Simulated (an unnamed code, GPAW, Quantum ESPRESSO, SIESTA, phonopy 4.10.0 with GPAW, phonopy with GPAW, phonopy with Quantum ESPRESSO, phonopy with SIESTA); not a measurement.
# SrBe (Pm-3m): phonons from several programs, part 2 of 3

Wanted: supercells of SrBe (Pm-3m) of one size, with several sources of forces.

Quantum ESPRESSO 7.5; DFT LDA, plane waves, GBRV ultrasoft pseudopotentials (first level; the others are named where they enter).

So far, highest frequency (cm⁻¹): step 5 (from forces to phonons, Quantum ESPRESSO LDA (own cell)) 315.

The structure was built from a prototype and need not be the compound's stable phase.

## Step 8: Force constants by phonopy, GPAW LDA (own cell)

Level of this step: DFT LDA, scalar-relativistic, plane waves, GPAW PAW setups (phonopy 4.10.0 with GPAW).

File phonons.py:

```python
import numpy as np
import phonopy

ph = phonopy.load('phonopy_disp.yaml', produce_fc=False, is_nac=False)
f = np.load('forces.npy')
ph.forces = f - f.mean(axis=1, keepdims=True)
ph.produce_force_constants()
ph.symmetrize_force_constants()
ph.run_mesh([2, 2, 2], is_gamma_center=True)
for q, w, x in zip(ph.mesh.qpoints, ph.mesh.weights, ph.mesh.frequencies):
    print('q', np.round(q, 4), 'weight', w, 'THz', np.round(x, 3))
ph.run_mesh([15, 15, 15], is_gamma_center=True)
ph.run_thermal_properties(temperatures=[100, 300], cutoff_frequency=0.05)
for t, F, S, C in zip(*ph.thermal_properties.thermal_properties):
    print(f'T {t:.0f} K  F {F:.3f} kJ/mol  S {S:.3f} J/K/mol  Cv {C:.3f} J/K/mol')
```

The run is started by

```console
$ python phonons.py
```

Output:

```text
q [0. 0. 0.] weight 1 THz [-0.    -0.    -0.     9.022  9.022  9.022]
q [-0.5  0.   0. ] weight 3 THz [2.756 2.756 3.798 4.739 9.012 9.012]
q [-0.5 -0.5  0. ] weight 3 THz [-0.865 -0.865  2.463  5.252  5.252  9.367]
q [-0.5 -0.5 -0.5] weight 1 THz [3.892 3.892 3.892 4.104 4.104 4.104]
T 100 K  F 4.691 kJ/mol  S 26.900 J/K/mol  Cv 32.422 J/K/mol
T 300 K  F -5.772 kJ/mol  S 72.120 J/K/mol  Cv 46.837 J/K/mol
```

Numbers from this step:

- share of modes beyond 3i cm⁻¹ on the dense interpolated mesh: 0.0018
- lowest frequency on the path: -28.85 cm⁻¹
- highest optical zone-centre mode (no LO-TO term): 300.9 cm⁻¹
- lowest optical zone-centre mode: 300.9 cm⁻¹
- lowest mode on the q mesh (acoustic ones at the zone centre apart): -28.85 cm⁻¹

No LO-TO term; unit eigenvectors of the mass-weighted matrix. The modes at Γ (shares of kinetic energy by element, %):

```tsv
mode	frequency (cm⁻¹)	symmetry	Sr %	Be %
1	0.0	T1u	91	9
2	0.0	T1u	91	9
3	0.0	T1u	91	9
4	300.9	T1u	9	91
5	300.9	T1u	9	91
6	300.9	T1u	9	91
```

Frequencies (cm⁻¹) at each irreducible wavevector; negative means imaginary. Frequencies by wavevector:

```tsv
q (fractions)	star	mode 1	mode 2	mode 3	mode 4	mode 5	mode 6
0 0 0	1	0	0	0	300.9	300.9	300.9
-0.5 0 0	3	91.94	91.94	126.7	158.1	300.6	300.6
-0.5 -0.5 0	3	-28.85	-28.85	82.16	175.2	175.2	312.4
-0.5 -0.5 -0.5	1	129.8	129.8	129.8	136.9	136.9	136.9
```

Phonopy, no LO-TO term. Phonon branches along the path, in cm⁻¹:

```tsv
point	branch 1	branch 2	branch 3	branch 4	branch 5	branch 6
Γ	0	0	0	301	301	301
halfway	65	65	71	246	301	301
X	92	92	127	158	301	301
halfway	63	87	112	166	236	307
M	-29	-29	82	175	175	312
halfway	56	77	107	232	249	304
Γ	0	0	0	301	301	301
halfway	86	86	110	232	242	242
R	130	130	130	137	137	137
halfway	60	111	115	163	234	240
X	92	92	127	158	301	301
jump to R	130	130	130	137	137	137
halfway	72	72	113	166	166	239
M	-29	-29	82	175	175	312
```

The phonon branches as a text plot (rows in cm⁻¹):

```
    305 |***************************                    **     **
    291 | *      *             **   **                 *
    277 |  *      *           **     **               *       *
    263 |                    **       **             *
    248 |   *      *         *         **            *
    234 |    *              *           *           *        *
    220 |           *      *             *         *        *
    206 |            *      *                     **
    192 |     *          ***              *       *
    177 |            ******                *     *            ***
    163 |      ******                       **  ********** ***
    149 |                                     * *          *
    135 |                                      ***        **
    120 |      *****        *              **** *********** *
    106 |     *     *      *           *******  *   ***    * *
     92 |     ********    *  *        * **       *     ***    **
     78 |   **     * ******** *      * *          *    *    **  *
     64 |   *            *  ****      *            ****
     49 |  *        * *   ** ***    **                        *
     35 |            *   *     **   *
     21 | *             *       ** *
      7 |*                       **
     -8 |             **                                       *
    -22 |              **                                       *
         Γ      X      M          Γ            R        X|R     M
```

The phonon density of states has structure finer than the step of the table below, so its rows give means over 10 cm⁻¹, whole bins alone (the curve runs from -32.6 to 332 cm⁻¹). Peaks (cm⁻¹: height): Be 59.0: 0.0102, 178.1: 0.0246, 201.0: 0.0245, 230.8: 0.0364, 260.6: 0.0423, 283.5: 0.0439, 299.5: 0.0487; Sr 70.5: 0.0325, 86.5: 0.0478, 114.0: 0.0562, 173.5: 0.0113.

Phonopy on the run's constants, 15x15x15 mesh, Gaussian sigma 2.6 cm-1. Phonon density of states against wavenumber; means over each step; values in 1/cm⁻¹/cell:

```tsv
wavenumber (cm⁻¹)	Be	Sr
-20	1.4e-4	1.4e-4
-10	2.5e-4	2.6e-4
0	1.4e-4	2.1e-4
10	2.0e-4	2.6e-4
20	8.6e-4	0.00178
30	8.8e-4	0.00260
40	0.00242	0.00629
50	0.00287	0.0108
60	0.00833	0.0272
70	0.00670	0.0297
80	0.00467	0.0337
90	0.00348	0.0442
100	0.00339	0.0303
110	0.00343	0.0440
120	0.00142	0.0255
130	3.7e-4	0.00361
140	2.5e-4	4.9e-4
150	0.00130	0.00101
160	0.0105	0.00508
170	0.0199	0.0110
180	0.0194	0.00750
190	0.00838	0.00164
200	0.0196	0.00325
210	0.00867	0.00179
220	0.00331	1.9e-4
230	0.0261	0.00195
240	0.00783	0.00100
250	0.00298	1.3e-4
260	0.0306	0.00146
270	0.00482	3.5e-4
280	0.0241	9.1e-4
290	0.0217	6.9e-4
300	0.0411	0.00117
310	0.00990	7.5e-5
320	1.9e-4	0
```

The thermal lines of the log leave the imaginary modes out and are not taken as results.

The highest mode goes from 314.7 cm⁻¹ in the first level to 312.4 cm⁻¹, in a cell 0.9 % larger, which alone would push it that way.

## Step 9: The two compared: Quantum ESPRESSO LDA GBRV ultrasoft 45 (own cell) and GPAW LDA 650 (own cell)

Modes are matched by rank at each shared wavevector, so modes of unlike symmetry can be paired where their order differs.

Worked out from the results:

```yaml
root_mean_square_difference: 3.61 cm⁻¹
largest_difference: 9.52 cm⁻¹
root_mean_square_difference_on_the_path: 3.5 cm⁻¹
largest_difference_on_the_path: 29 cm⁻¹
```

The 12 of 21 modes that differ most. Frequencies side by side:

```tsv
q (reciprocal lattice)	mode	Quantum ESPRESSO LDA GBRV ultrasoft 45 (own cell) (cm⁻¹)	GPAW LDA 650 (own cell) (cm⁻¹)
0 0 0	4	303.7	300.9
0 0 0	5	303.7	300.9
0 0 0	6	303.7	300.9
-0.5 0 0	4	154.6	158.1
-0.5 0 0	5	302.1	300.6
-0.5 0 0	6	302.1	300.6
-0.5 -0.5 0	1	-38.37	-28.85
-0.5 -0.5 0	2	-38.37	-28.85
-0.5 -0.5 0	6	314.7	312.4
-0.5 -0.5 -0.5	1	126.1	129.8
-0.5 -0.5 -0.5	2	126.1	129.8
-0.5 -0.5 -0.5	3	126.1	129.8
```

Lines: Quantum ESPRESSO LDA GBRV ultrasoft 45 (own cell). Phonon branches along the path, in cm⁻¹:

```tsv
point	branch 1	branch 2	branch 3	branch 4	branch 5	branch 6
Γ	0	0	0	304	304	304
halfway	66	66	70	247	303	303
X	93	93	127	155	302	302
halfway	60	88	112	164	236	308
M	-38	-38	83	174	174	315
halfway	55	78	107	232	249	306
Γ	0	0	0	304	304	304
halfway	86	86	110	233	243	243
R	126	126	126	137	137	137
halfway	56	111	115	161	234	241
X	93	93	127	155	302	302
R	126	126	126	137	137	137
halfway	68	68	113	164	164	240
M	-38	-38	83	174	174	315
```

The same for GPAW LDA 650 (own cell):

```tsv
point	branch 1	branch 2	branch 3	branch 4	branch 5	branch 6
Γ	0	0	0	301	301	301
X	92	92	127	158	301	301
M	-29	-29	82	175	175	312
Γ	0	0	0	301	301	301
R	130	130	130	137	137	137
X	92	92	127	158	301	301
R	130	130	130	137	137	137
M	-29	-29	82	175	175	312
```

The first set of phonon branches as a text plot (rows in cm⁻¹):

```
    307 |***************************                    **     **
    293 | *      *             **   **                 *
    278 |  *      *           *      **               *       *
    263 |                    *        **             *
    248 |   *      *         *         **            *
    234 |    *              *           *           *        *
    219 |           *      *             *         *        *
    204 |            *      *             *       *
    190 |     *          ***              *       *
    175 |            ******                *     *         *  ***
    160 |      ******                       *   **********  **
    146 |                                    ** *         **
    131 |       ***                          *****     *****
    116 |      *   *       **           ** **** *******   * **
    101 |     *     *     *  *         * ***    *    ***   *  *
     87 |    ****************         * *        *     ***  *  **
     72 |   **     *         **      * *          *          *
     57 |                * *****    * *            ****
     43 |  *        * *   *   ***    *                        *
     28 | *          *         *** **
     13 |*               *       * *
     -2 |               *         *
    -16 |
    -31 |             ***                                      **
         Γ      X      M          Γ            R         R      M
```

Differences on the mesh leave out the acoustic modes at Γ and count each listed wavevector once.

The largest difference on the solved modes is 9.5 cm⁻¹, 3.0 % of the first level's highest frequency, between 38i and 29i cm⁻¹ as paired by rank; along the path, away from Γ and branch by branch, the interpolated bands part by up to 29 cm⁻¹.

## Step 10: Relaxing the cell, SIESTA LDA SZ

A level has its own equilibrium cell, which is sought here; levels that aren't relaxed below take the first one's cell. Strictly confined atomic orbitals (SZ) keep the basis small; forces then carry an error of the basis and a ripple from the real-space grid.

This step: DFT LDA, numerical atomic orbitals (SZ), PseudoDojo norm-conserving pseudopotentials converted to PSML (SIESTA 5.4.2).

File relax.py:

```python
import os
import numpy as np
from ase.io import read, write
from ase.units import Rydberg
from ase.calculators.siesta import Siesta
from ase.calculators.siesta.parameters import Species
from ase.constraints import FixSymmetry
from ase.optimize import BFGS
from ase.filters import FrechetCellFilter

def calculator(label):
    return Siesta(label='siesta', directory=label, command='mpirun -n 4 siesta < PREFIX.fdf > PREFIX.out', xc='PW92', basis_set='SZ',
                  energy_shift=0.005 * Rydberg, mesh_cutoff=800 * Rydberg, spin='non-polarized', pseudo_path=os.path.abspath('pseudo'), symlink_pseudos=True,
                  species=[Species(symbol=e, basis_set='SZ', pseudopotential=e + '.psml') for e in ['Sr', 'Be']],
                  fdf_arguments={'kgrid.MonkhorstPack': ['12 0 0 0.0', '0 12 0 0.0', '0 0 12 0.0'], 'SCF.DM.Tolerance': 1e-6, 'MaxSCFIterations': 200, 'SCF.MustConverge': True,
                                 'ElectronicTemperature': '0.1 eV', 'SCF.Mixer.Weight': 0.2, 'SCF.Mixer.History': 8, 'Diag.ParallelOverK': True, 'PAO.Polarization.NonPerturbative': True,
                                 'Grid.CellSampling': ['0.5 0.5 0.0', '0.5 0.0 0.5', '0.0 0.5 0.5']})

atoms = read('POSCAR')
atoms.set_constraint(FixSymmetry(atoms, symprec=1e-3))
atoms.calc = calculator('relax')
opt = BFGS(FrechetCellFilter(atoms), trajectory='relax.traj')
if not opt.run(fmax=0.002, steps=80):
    raise RuntimeError('relaxation not converged')
print('cell', atoms.cell.cellpar().round(4), 'volume per atom', round(atoms.get_volume() / len(atoms), 4))
```

File POSCAR:

```
Sr Be
 1.0000000000000000
     3.6470612999999994    0.0000000000000000    0.0000000000000000
     0.0000000000000000    3.6470612999999994    0.0000000000000000
     0.0000000000000000    0.0000000000000000    3.6470612999999994
 Sr  Be 
   1   1
Direct
  0.4999999999999999  0.4999999999999999  0.4999999999999999
  0.0000000000000000  0.0000000000000000  0.0000000000000000
```

The run is started by

```console
$ python relax.py
```

Output:

```text
[clock times left out]
Step          Energy          fmax
BFGS:    0    -1295.453667        8.247703
BFGS:    1    -1297.680657        4.714443
BFGS:    2    -1299.258522        2.236092
[...]
BFGS:    6    -1300.124991        0.007710
BFGS:    7    -1300.125011        0.000337
cell [ 4.8835  4.8835  4.8835 90.     90.     90.    ] volume per atom 58.2315
```

Step by step:

```tsv
step	energy less that of the first step (eV)	volume (Å³)
1	0.0000	48.51
2	-2.2270	57.89
3	-3.8049	73.28
4	-4.4592	90.66
5	-4.6432	105.67
6	-4.6697	113.67
7	-4.6713	116.15
8	-4.6713	116.46
```

```tsv
cell as run	before	after	change
a (Å)	3.647	4.883	+33.9 %
b (Å)	3.647	4.883	+33.9 %
c (Å)	3.647	4.883	+33.9 %
volume (Å³/atom)	24.25	58.23	+140.1 %
```

The relaxed structure:

```
Sr Be
1.0
     4.88348    0.00000    0.00000
     0.00000    4.88348    0.00000
     0.00000    0.00000    4.88348
Sr Be
1 1
Direct
  0.50000 0.50000 0.50000
  0.00000 0.00000 0.00000
```

Worked out from the results:

```yaml
volume_per_atom: 58.23 Å³
```

Its volume is 140.1 % above that of the first level, more than one functional should allow: the basis or the potentials of one of the two are at fault. A change of this size points to a fault of basis or potential, or to a structure that doesn't hold at this level, so this level is not taken further.

## Step 11: Displaced cells, SIESTA LDA DZP

Strictly confined atomic orbitals (DZP) keep the basis small; forces then carry an error of the basis and a ripple from the real-space grid.

This step: DFT LDA, numerical atomic orbitals (DZP), PseudoDojo norm-conserving pseudopotentials converted to PSML (SIESTA 5.4.2).

File forces.py:

```python
import os
import numpy as np
from ase.io import read, write
from ase.units import Rydberg
from ase.calculators.siesta import Siesta
from ase.calculators.siesta.parameters import Species
from glob import glob

def calculator(label):
    return Siesta(label='siesta', directory=label, command='mpirun -n 4 siesta < PREFIX.fdf > PREFIX.out', xc='PW92', basis_set='DZP',
                  energy_shift=0.002 * Rydberg, mesh_cutoff=800 * Rydberg, spin='non-polarized', pseudo_path=os.path.abspath('pseudo'), symlink_pseudos=True,
                  species=[Species(symbol=e, basis_set='DZP', pseudopotential=e + '.psml') for e in ['Sr', 'Be']],
                  fdf_arguments={'kgrid.MonkhorstPack': ['5 0 0 0.0', '0 5 0 0.0', '0 0 5 0.0'], 'SCF.DM.Tolerance': 1e-6, 'MaxSCFIterations': 200, 'SCF.MustConverge': True,
                                 'ElectronicTemperature': '0.1 eV', 'SCF.Mixer.Weight': 0.2, 'SCF.Mixer.History': 8, 'Diag.ParallelOverK': True, 'PAO.Polarization.NonPerturbative': True,
                                 'Grid.CellSampling': ['0.5 0.5 0.0', '0.5 0.0 0.5', '0.0 0.5 0.5']})

forces = []
for name in sorted(glob('POSCAR-*')):
    atoms = read(name, format='vasp')
    atoms.calc = calculator(name.replace('POSCAR', 'disp'))
    forces.append(atoms.get_forces())
    print(name, 'energy', round(atoms.get_potential_energy(), 6), 'eV  largest force', round(float(abs(forces[-1]).max()), 5), 'eV/A', flush=True)
np.save('forces.npy', np.array(forces))
```

POSCAR is that of step 10.

File displace.py:

```python
import phonopy
from phonopy.interface.calculator import read_crystal_structure, write_supercells_with_displacements

cell, info = read_crystal_structure('POSCAR', interface_mode='vasp')
ph = phonopy.Phonopy(cell, supercell_matrix=[2, 2, 2], primitive_matrix='P')
ph.generate_displacements(distance=0.02)
write_supercells_with_displacements('vasp', ph.supercell, ph.supercells_with_displacements)
ph.save('phonopy_disp.yaml')
print(len(ph.supercells_with_displacements), 'displaced supercells of', len(ph.supercell), 'atoms')
```

The run is started by

```console
$ python displace.py
$ python forces.py
```

Output:

```text
POSCAR-001 energy -10439.396197 eV  largest force 0.13494 eV/A
POSCAR-002 energy -10439.397033 eV  largest force 0.04915 eV/A
```

Numbers from this step:

| Item | Value |
| --- | --- |
| net force left over, by displaced cell | 3.00e-5, 1.60e-4 eV/Å |

The largest force components lie between 0.049 and 0.13 eV/Å.

(Continued in part 3 of 3.)

[Host names and launcher messages were left out of these logs when they were recorded.]

[Logs are printed without paths, hosts, clocks, repeated set-up lines and the standing remarks that a program may print on its own settings, such as how far it seeks lower states.]

[Hosts, paths, dates, database ids (printed as entryN), source tags and the programs' standing remarks are cut or masked in the printed files.]
